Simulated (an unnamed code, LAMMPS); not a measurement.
# A ladder of settings on glassy 69SiO2-19Al2O3-6SrO-6Li2O (mol %) (106 atoms), part 3 of 4

Aim: see how far forces, energy, pressure and gap of glassy 69SiO2-19Al2O3-6SrO-6Li2O (mol %) (106 atoms) move when the settings change, and what each change costs. A setting counts as converged where the r.m.s. difference of forces stays under 1 % of the r.m.s. force.

unnamed code; Kohn-Sham DFT, PBE, PAW (set soft_2), plane waves.

The cell: 22 Si, 12 Al, 2 Sr, 4 Li and 66 O. The quench rate of 50 K/ps is many orders above laboratory rates. The starting topology of bonds comes from the classical model. Only the Γ point is sampled in the main run, in a cell whose shortest periodic width is 11 Å.

So far. Step 9 (K-mesh 2×2×2): Forces differ from the reference by 2.6 meV/Å r.m.s., 0.20 % of their size, well within a tolerance of 1 %; the energy by -0.66 meV/atom. It took 3.7 min and 9 cycles; the reference's time can't be set against it, since the two runs asked for unlike analyses. Step 10 (Own harder PAW set (930 eV)): Forces differ from the reference by 7.2 meV/Å r.m.s., 0.56 % of their size; the pressure by -0.042 GPa.

**11. Charge -1 (smearing 0.025 eV, spin polarised)**

One electron is added with the atoms held, which probes the frontier levels; spin is allowed. Besides, the occupations change to fermi-dirac smearing of 0.025 eV.

This step: Kohn-Sham DFT, PBE, PAW (set soft_2), plane waves (unnamed code).

The input, input.yaml:

```yaml
crystal:
  lattice:
    - [11.2565, 0.0, 0.0]
    - [0.0, 11.2565, 0.0]
    - [0.0, 0.0, 11.2565]
  atoms:
    [... the 106 atom lines of step 3 ...]
total_charge: -1
kpoints:
  mp_grid: { grid: [1, 1, 1] }
hamiltonian:
  xc: pbe
scf:
  occupations: { method: fermi_dirac, width: 0.025 }
output:
  forces: true
  stress: true
  populations: true
  dos:
    method: { smearing: { sigma: 0.08 } }
    de: 0.1
    projected: { site_lists: { Al: [Al], Li: [Li], O: [O], Si: [Si], Sr: [Sr] } }
  eigenvalues: true
  write_density: true
  write_potential: true
  volumetric_format: npy
magnetization:
  spin_polarized: true
```

Run with:

```sh
dft run input.yaml --threads 4 --pin off --max-ram 8192MiB --backend cpu --events-out ev --progress --plain --runs-dir out
```

Numbers of over 12 decimals in the logs are rounded to 6 here.

Output:

```text
[...]
Crystal: 106 atoms, lattice volume = 1426.298 Å³
Basis set: ecut = 420 eV, 27825 PW (Γ), exchange–correlation on 160×160×160 points (8 copies of the dense FFT grid, shifted against one another)
Bands: 383, of which v1, the nominal top of the filled ones, is band 277 counted from 1 (276 counted from 0)
Symmetry: 1 space group operations
[...]
k-points: 1
[...]
SCF iter   1: F=—  HF=-65973.792866 eV  |F-HF|=—  |Δ(HF+E_count)|=         —  Δρ=5.75e-2 (↑5.75e-2 ↓5.75e-2)  dr2=2.16e2  dr2_m=0.00e0  M=0.000 μB ∫|m|=0.000 μB  β_m=0.30  ethr=3.10e-3  ⟨swp⟩=9.0  Hψ=2121  notcnv=0  defer=49
[...]
spin=Collinear: Resta preconditioning applied to the charge; magnetization (m = ρ↑ − ρ↓) channel mixes plain (no charge-response kernel on spin).
SCF iter   2: F=—  HF=-65923.597881 eV  |F-HF|=—  |Δ(HF+E_count)|=    5.02e1  Δρ=2.70e-2 (↑2.70e-2 ↓2.70e-2)  dr2=6.10e1  dr2_m=0.00e0  M=0.000 μB ∫|m|=0.000 μB  β_m=0.43  ethr=3.10e-3  ⟨swp⟩=3.0  Hψ=724  notcnv=0  defer=100
SCF iter   3: F=—  HF=-65907.778053 eV  |F-HF|=—  |Δ(HF+E_count)|=    1.58e1  Δρ=1.16e-2 (↑1.16e-2 ↓1.16e-2)  dr2=6.28e0  dr2_m=0.00e0  M=0.000 μB ∫|m|=0.000 μB  β_m=0.59  ethr=3.10e-3  ⟨swp⟩=4.0  Hψ=1014  notcnv=0  defer=101
[...]
SCF iter  14: F=—  HF=-65907.017706 eV  |F-HF|=—  |Δ(HF+E_count)|=   8.78e-7  Δρ=2.28e-6 (↑2.28e-6 ↓2.28e-6)  dr2=2.73e-7  dr2_m=0.00e0  M=0.000 μB ∫|m|=0.000 μB  β_m=0.66  ethr=1.94e-10  ⟨swp⟩=3.0  Hψ=553  notcnv=0  defer=101
SCF iter  15: F=-65907.017707 eV  HF=-65907.017707 eV  |F-HF|=1.99e-8  |Δ(HF+E_count)|=   7.70e-8  Δρ=6.11e-7 (↑6.11e-7 ↓6.11e-7)  dr2=2.34e-8  dr2_m=0.00e0  M=0.000 μB ∫|m|=0.000 μB  ethr=1.81e-11  ⟨swp⟩=23.0  Hψ=3474  notcnv=0
SCF 1 converged in 15 iterations: F = -65907.017707 eV  dr2 = 2.34e-8
[...]
SCF converged after 15 iterations
Magnetization: 0.0000 μB (276.5000 up, 276.5000 down)
Absolute magnetization: 0.0000 μB (∫|ρ↑−ρ↓|)
[...]
Per-site moments (μB) at R_I (Å): [(0.0, 0.643869), (0.0, 0.651129), (0.0, 0.652125), (0.0, 0.639972), (0.0, 0.639682), (0.0, 0.654415), (0.0, 0.653891), (0.0, 0.648581), [...]
Free energy (F): -65907.017707 eV
[...]
Internal energy: -65906.983049 eV  (E = F + TS)
E sigma→0 (E₀):  -65907.000378 eV
Entropy (-TS):   -0.034657 eV (-0.327 meV/atom)
Fermi energy:    6.928128 eV
[...]
Σ components = -65907.017707   (vs F -65907.017707, Δ=0.00e0)
--- Forces (eV/Å), atoms counted from 1 ---
  atom   1  Si     1.54282642     3.16599710    -1.74643696
  atom   2  Si    -0.10772712    -0.89300568     0.95335516
  atom   3  Si     3.41306941     0.13620830     0.42968248
  atom   4  Si    -0.87762395     3.70996742     2.22049060
[...]
atom 106  O     -1.02818778    -2.53573709    -0.34665555
  max |Σ_I F_I| component: 8.29e-5 eV/Å
--- Stress (GPa, compression-positive) ---
        4.891806      -0.427382      -0.315761
       -0.427387       7.521589      -0.635976
       -0.315759      -0.635972       4.530077
  P = ⅓ Tr σ = 5.6478 GPa (56.478 kbar)
--- Band table (eV) ---
[...]
--- Löwdin populations: 106 sites ---
  site symbol       q [e]    m [muB]
     0     Si      2.2712     0.0000
     1     Si      2.2241     0.0000
     2     Si      2.2639     0.0000
[...]
105      O      6.7711     0.0000
  spilling = 0.012090 (of n_electrons = 553.000000)
```

Elapsed: 41 s, on 4 threads of Arm Neoverse V2, shared host; peak memory 2.9 GiB.

The program notes that spin was on with no starting moments.

Keys that differ from the reference: magnetization.spin_polarized = true, scf.occupations.method = "fermi_dirac", scf.occupations.width = 0.025 and total_charge = -1.

Forces differ from the reference by 99 meV/Å r.m.s., 7.8 % of their size. It took 1.6 times the reference's time (shared host, so rough). The charged cell sits on a uniform background, and 2 levels, counted over both spins, are partly filled, with a moment of 0.00 μB; smearing, self-interaction or a start without moments can each leave the charge so.

Read from the output:

```
free energy                             : -65907.0177 eV
free energy per atom                    : -621.7643 eV/atom
SCF cycles                              : 15
pressure                                : 5.648 GPa
r.m.s. force component                  : 1.252 eV/Å
longest force                           : 4.899 eV/Å
Fermi energy                            : 6.928 eV
levels partly filled by over 2 per cent : 2
spilling of the projection              : 0.01209
```

Length of the force by element and coordination:

```csv
element,coordination,atoms,mean length of the force (eV/Å),spread,least,most
Al,all,12,2.00,0.741,0.858,3.49
Li,all,4,0.554,0.270,0.338,1.02
Li,2,3,0.400,0.045,0.338,0.443
Li,4,1,1.02,0,1.02,1.02
O,all,66,1.78,0.971,0.229,4.90
O,2,44,1.69,0.868,0.229,4.25
O,3,22,1.96,1.13,0.803,4.90
Si,all,22,2.55,1.10,0.842,4.69
Sr,all,2,0.723,0.122,0.601,0.845
```

Löwdin charges by element and coordination (they lack the spilled electrons, 0.063 e an atom on average):

```csv
element,coordination,atoms,mean charge (e),spread,least,most
Al,all,12,1.34,0.0346,1.26,1.38
Li,all,4,0.789,0.0368,0.745,0.840
Li,2,3,0.772,0.0254,0.745,0.806
Li,4,1,0.840,0,0.840,0.840
O,all,66,-0.842,0.0662,-1.14,-0.734
O,2,44,-0.820,0.0319,-0.893,-0.771
O,3,22,-0.887,0.0899,-1.14,-0.734
Si,all,22,1.75,0.0262,1.66,1.79
Sr,all,2,1.74,2.0e-4,1.74,1.74
```

States in the cell by windows of 1 eV, zero at the Fermi level; the larger projections on atomic orbitals stand beside the total:

```csv
from (eV),to (eV),total up,total down,O p,Si p,Al p
-14,-13,3.0,3.0,4.0,0.3,0.0
-13,-12,5.2,5.2,7.2,0.7,0.1
-12,-11,8.9,8.9,12.8,1.8,0.2
-11,-10,12.4,12.4,18.9,3.1,0.4
-10,-9,15.9,15.9,24.6,3.6,0.9
-9,-8,20.4,20.4,33.1,3.6,1.8
-8,-7,28.2,28.2,48.7,2.9,1.8
-7,-6,33.7,33.7,61.2,2.0,1.3
-6,-5,35.2,35.2,65.9,1.3,0.9
-5,-4,26.4,26.4,50.3,0.5,0.6
-4,-3,7.8,7.8,15.0,0.1,0.2
-3,-2,0.0,0.0,0.1,0.0,0.0
-2,-1,0.0,0.0,0.0,0.0,0.0
-1,0,0.3,0.3,0.0,0.0,0.0
0,1,0.7,0.7,0.0,0.1,0.0
1,2,5.6,5.6,0.9,1.2,1.0
2,3,11.8,11.8,2.0,4.0,2.8
3,4,16.2,16.2,2.9,7.3,4.9
4,5,21.5,21.5,3.9,11.6,6.4
```

The curve was stored every 0.100 eV, coarse against its broadening of 0.08 eV, so these counts are rough.

Between -26 and -14 eV lie 146 more states.

The levels nearest the highest filled one (over half full), pooled over k-points and spins:

```csv
level less the highest filled one (eV),occupation
-0.505,1
-0.505,1
-0.338,1
-0.338,1
0,1
0,1
3.14,0.5
3.14,0.5
4.34,0
4.34,0
4.49,0
4.49,0
```

Valence density in the bc plane at fractional x = 0.430, with atoms of Si and Al and Sr and Li and O within 0.2 Å of it. It is the smooth field of the valence electrons, not physical close to the nuclei.

Ten steps, logarithmic in the rise over the least value, from '0' (0.0 e/Å³) to '9' (6.4 e/Å³), each cell a mean:
```
48950000000000000000012589863100
37741000000000000000012578753100
01222221101112211001223455543210
11245542112345542123566532344431
12357653112468864336898643467753
22346543112468864346898643579974
21223332222345543334665422368864
11111234442222233433332100134432
12111357764211246653210000011111
33322368874211358874200000001112
44432356653101357874210000122333
43321223321001245543211000134433
33211111110012333332222111234322
55421000000135665322332111233334
88742100001258986321221111222346
99863111112358986310010000111246
78753334543346653200000000000125
45533468875333432101233210000012
23322579986434543224676531000001
23333456764346776436777752000001
23443223322247997536777752000001
13332110000136886424666531100000
12221000000023443211233333321000
14420000000001111000012467642100
```
Columns run along b (11.3 Å), rows up along c (11.3 Å). Atoms in or near the plane, at fractional coordinates: Si at (0.10, 0.23), Al at (0.27, 0.76), Sr at (0.67, 0.16), Li at (0.06, 0.96), O at (0.46, 0.13), O at (0.03, 0.35), O at (0.67, 0.78).

Electrostatic potential energy in the bc plane at fractional x = 0.430, with atoms of Si and Al and Sr and Li and O within 0.2 Å of it. With pseudopotentials it is smooth inside the atoms' cores, unlike the true potential.

Ten even steps from '_' (-45 eV) to '@' (10 eV), each cell a mean:
```
**----++%%@@@@@@@@@@@@@@@@@@@@@@@@@@@@@@@@@@@@%%--..::%%@@@@@@%%
##====**%%@@@@@@@@@@@@@@@@@@@@@@@@@@@@@@@@@@@@%%++--==%%@@@@@@%%
%%%%%%@@@@@@@@@@%%%%@@@@@@@@@@@@@@@@@@@@@@@@@@##==::--**%%@@@@@@
@@@@@@@@%%%%%%##****##%%@@%%%%@@@@@@@@@@%%####**..____==##@@@@@@
@@@@@@%%****##********##**--==##%%%%%%##--..::**==..::++++**%%@@
@@@@@@@@%%##****####******--==####++****::__::##%%####++..::++@@
@@@@@@@@@@@@##********##%%%%%%%%**====**##**%%@@@@@@@@%%====##@@
@@@@@@@@@@@@%%%%####%%@@@@@@@@%%##****%%@@@@@@@@@@@@@@@@@@@@@@@@
@@@@@@@@@@@@%%++==##@@@@@@@@@@@@##**%%@@@@@@@@@@@@@@@@@@@@@@@@@@
@@@@@@@@@@@@##::::++@@@@@@@@@@%%==::++@@@@@@@@@@@@@@@@@@@@@@@@@@
%%@@@@@@@@%%%%****%%@@@@@@@@@@%%==--**@@@@@@@@@@@@@@@@@@@@%%%%%%
**%%@@@@@@%%%%%%%%@@@@@@@@@@%%**++++##%%@@@@@@@@@@@@@@@@##==::--
::##%%@@@@@@@@@@@@@@@@@@@@@@%%++----**%%@@@@@@@@@@@@@@%%++..____
==##%%@@@@@@@@@@@@@@@@@@@@%%********##%%@@@@@@@@@@@@@@%%**::____
----++%%@@@@@@@@@@@@@@@@%%--..::**%%@@@@@@@@@@@@@@@@@@@@%%**++++
..__::##@@@@@@@@@@@@@@%%##::__::##@@@@@@@@@@@@@@@@@@@@@@@@@@%%**
==::--++**%%%%%%%%%%##++====++##@@@@@@@@@@@@@@@@@@@@@@@@@@@@@@%%
%%++..__..++**--::==**::__..**%%@@@@@@%%%%####%%%%@@@@@@@@@@@@@@
%%==______--==..__--**==::==##%%@@@@%%##==::::++##%%@@@@@@@@@@@@
%%**--..::**##**++##%%%%##**====##@@%%==______..**%%@@@@@@@@@@@@
@@%%######%%@@@@@@@@@@@@@@++....==%%%%==______..**%%@@@@@@@@@@@@
@@@@@@@@@@@@@@@@@@@@@@@@@@##====##@@%%##==::::++%%@@@@@@@@@@@@@@
@@@@%%@@@@@@@@@@@@@@@@@@@@@@@@@@@@@@@@%%%%##%%%%@@@@@@@@@@@@@@@@
%%****##%%@@@@@@@@@@@@@@@@@@@@@@@@@@@@@@@@@@@@@@##++##@@@@@@@@@@
```
Columns run along b (11.3 Å; values clipped at the 3rd and 97th percentile), rows up along c (11.3 Å). Atoms in or near the plane, at fractional coordinates: Si at (0.10, 0.23), Al at (0.27, 0.76), Sr at (0.67, 0.16), Li at (0.06, 0.96), O at (0.46, 0.13), O at (0.03, 0.35), O at (0.67, 0.78).

**12. Cost against change**

Each row is set against the plane-wave reference (Kohn-Sham DFT, PBE, PAW (set soft_2), plane waves; r.m.s. force component 1.28 eV/Å). Energies are set beside the reference only for runs with its functional, potentials and electron count. The program adds a Pulay correction for the finite basis to its stress, so pressure follows the cutoff otherwise than in a code without one. Times are for 4 threads of Arm Neoverse V2, shared host. The reference's time includes grids, which some other runs skip.

```csv
run,"Δ force, r.m.s. (meV/Å)",share of r.m.s. force (%),Δ energy (meV/atom),Δ pressure (GPa),Δ gap (eV),cycles,time,host memory (GiB)
reference,-,-,-,-,-,9,25 s,1.9
functional r2SCAN (500 eV),128,10.0,-,-4.46,0.544,10,60 s,4.2
support functions low,0.82,0.064,-4.82,0.006,-2.0e-4,13,3.2 min,4.2
cutoff 500 eV,0.596,0.0465,-3.23,0.0144,0.001,9,29 s,2.4
cutoff 600 eV,0.571,0.0445,-3.69,0.0067,9.0e-4,9,35 s,2.8
functional BLYP,35.6,2.78,-,1.45,0.0388,10,24 s,1.9
k-mesh 2×2×2,2.62,0.204,-0.658,0.0045,0.0037,9,3.7 min,6.0
own harder PAW set (930 eV),7.19,0.561,-,-0.042,0.001,13,93 s,6.1
"charge -1 (smearing 0.025 eV, spin polarised)",99.3,7.75,-,-,-,15,41 s,2.9
```

**13. The reference in detail**

With the settings judged, the reference run is read for its physics.

Length of the force by element:

```csv
element,coordination,atoms,mean length of the force (eV/Å),spread,least,most
Al,all,12,2.03,0.773,0.834,3.45
Li,all,4,0.564,0.282,0.33,1.04
O,all,66,1.82,0.980,0.287,4.97
Si,all,22,2.64,1.12,0.836,4.87
Sr,all,2,0.789,0.109,0.680,0.898
```

Intrinsic-atomic-orbital charges by element:

```csv
element,coordination,atoms,mean charge (e),spread,least,most
Al,all,12,1.34,0.0369,1.25,1.39
Li,all,4,0.839,0.0162,0.816,0.862
O,all,66,-0.932,0.0776,-1.32,-0.820
Si,all,22,1.75,0.0274,1.65,1.78
Sr,all,2,1.83,0.0131,1.81,1.84
```

Density of states as counts of states in windows of 1 eV (from the Fermi level), total and the larger projections:

```csv
from (eV),to (eV),total,O p,Si p
-10,-9,10.5,7.2,0.7
-9,-8,17.8,12.8,1.9
-8,-7,23.6,17.9,2.9
-7,-6,31.8,24.6,3.6
-6,-5,43.2,35.2,3.7
-5,-4,53.4,46.0,2.8
-4,-3,67.3,61.0,2.0
-3,-2,69.9,65.4,1.3
-2,-1,53.7,51.2,0.5
-1,0,15.7,15.0,0.1
0,1,1.4,1.4,0.0
1,2,0.0,0.0,0.0
2,3,0.9,0.0,0.0
3,4,1.1,0.0,0.0
4,5,11.6,0.9,1.3
```

The curve was stored every 0.10 eV, coarse against its broadening of 0.08 eV, so these counts are rough.

With fixed occupations the program's Fermi level is the highest filled level; weight inside the gap is the broadening of levels at its edges.

Between -26 and -10 eV lie 152 more states.

The levels nearest the highest filled one (over half full), pooled over k-points and spins:

```csv
level less the highest filled one (eV),occupation
-0.795,2
-0.729,2
-0.656,2
-0.533,2
-0.355,2
0,2
2.97,0
4.14,0
4.29,0
4.38,0
4.53,0
4.66,0
```

Electrostatic potential energy in the bc plane at fractional x = 0.430, with atoms of Si and Al and Sr and Li and O within 0.2 Å of it. With pseudopotentials it is smooth inside the atoms' cores, unlike the true potential.

Values in eV, 13 rows by 16 columns, each cell a mean:
```
-16 -18   4   7   7   7   6   5   5   7   8   5 -27 -13   7   4
  4   4   6   4   0   4   6   7   7   7   6   0 -30 -24   3   7
  8   5  -7  -7  -8  -8 -17 -12   0  -2 -31 -21 -24 -21 -17   3
  6   7   6  -6  -8  -6   0   0 -13 -12 -10   0   7   2 -17   1
  7   7   7  -6 -11   6   9   7  -6   1   8  10  10  10   9   8
  5   7   5 -10 -12   8   8   3 -25  -4   9  10  10   9   5   2
-11   5   5   3   6   8   6  -5 -20  -2   8  10   9   6 -18 -37
-18   2   7   7   8   8  -2 -20  -7   3   8  10   9   6 -14 -32
-38 -18   3   7   7   0 -17 -27   3   7   8   8   8   8   6  -2
-10 -36 -26 -17 -23 -20 -35  -4   6   4  -4  -3   4   7   8   6
 -5 -31 -23 -10 -12  -2 -10 -17   2  -8 -42 -39  -5   5   7   6
  5   2   4   7   8   8   0 -27  -2  -3 -30 -27   0   7   8   8
  0  -1   5   7   8   8   7   6   6   5   3   4  -2   4   9   6
```
Columns run along b (11.3 Å; values clipped at the 3rd and 97th percentile), rows up along c (11.3 Å). Atoms in or near the plane, at fractional coordinates: Si at (0.10, 0.23), Al at (0.27, 0.76), Sr at (0.67, 0.16), Li at (0.06, 0.96), O at (0.46, 0.13), O at (0.03, 0.35), O at (0.67, 0.78).

Valence density in the bc plane at fractional x = 0.430, with atoms of Si and Al and Sr and Li and O within 0.2 Å of it. It is the smooth field of the valence electrons, not physical close to the nuclei.

Values in e/Å³, 13 rows by 16 columns, each cell a mean:
```
1.7 2.1 0.0 0.0 0.0 0.0 0.0 0.0 0.0 0.0 0.0 0.5 3.4 2.0 0.2 0.0
0.1 0.2 0.3 0.1 0.1 0.1 0.3 0.2 0.1 0.1 0.3 0.4 0.6 0.5 0.2 0.1
0.1 0.5 1.4 0.5 0.1 0.4 2.3 1.8 0.3 0.7 4.1 2.5 0.4 0.9 2.4 0.7
0.1 0.2 0.3 0.3 0.2 0.2 0.8 0.7 0.3 0.5 1.6 0.9 0.2 0.7 2.7 0.8
0.1 0.1 0.2 1.2 1.5 0.2 0.1 0.3 1.1 0.5 0.1 0.0 0.0 0.1 0.1 0.1
0.4 0.3 0.2 1.5 1.8 0.2 0.1 0.6 2.9 1.1 0.1 0.0 0.0 0.1 0.1 0.2
0.3 0.2 0.1 0.1 0.1 0.0 0.1 0.3 0.5 0.3 0.2 0.1 0.0 0.2 0.4 0.2
1.4 0.5 0.1 0.0 0.0 0.1 1.0 2.4 0.6 0.1 0.2 0.1 0.1 0.2 0.3 0.4
4.8 2.2 0.2 0.1 0.2 0.2 1.7 3.5 0.6 0.1 0.0 0.0 0.0 0.1 0.1 0.8
0.7 0.5 0.4 2.1 3.0 0.6 0.3 0.4 0.1 0.1 0.4 0.3 0.0 0.0 0.0 0.1
0.2 0.3 0.3 1.5 2.0 0.4 0.8 2.3 0.7 0.6 2.2 2.0 0.4 0.0 0.0 0.0
0.2 0.3 0.2 0.1 0.1 0.1 0.9 3.8 1.1 0.4 1.6 1.4 0.3 0.0 0.0 0.0
0.2 0.2 0.0 0.0 0.0 0.0 0.1 0.2 0.1 0.0 0.1 0.3 1.0 0.6 0.1 0.0
```
Columns run along b (11.3 Å), rows up along c (11.3 Å). Atoms in or near the plane, at fractional coordinates: Si at (0.10, 0.23), Al at (0.27, 0.76), Sr at (0.67, 0.16), Li at (0.06, 0.96), O at (0.46, 0.13), O at (0.03, 0.35), O at (0.67, 0.78).

Mean intrinsic-atomic-orbital charges: Al +1.34, Li +0.84, O -0.93, Si +1.75, Sr +1.83 e.

(Continued in part 4 of 4.)

[Logs are printed without paths, hosts, clocks, repeated set-up lines and the standing remarks that a program may print on its own settings, such as how far it seeks lower states.]

[Hosts, paths, dates, database ids (printed as entryN), source tags and the programs' standing remarks are cut or masked in the printed files.]
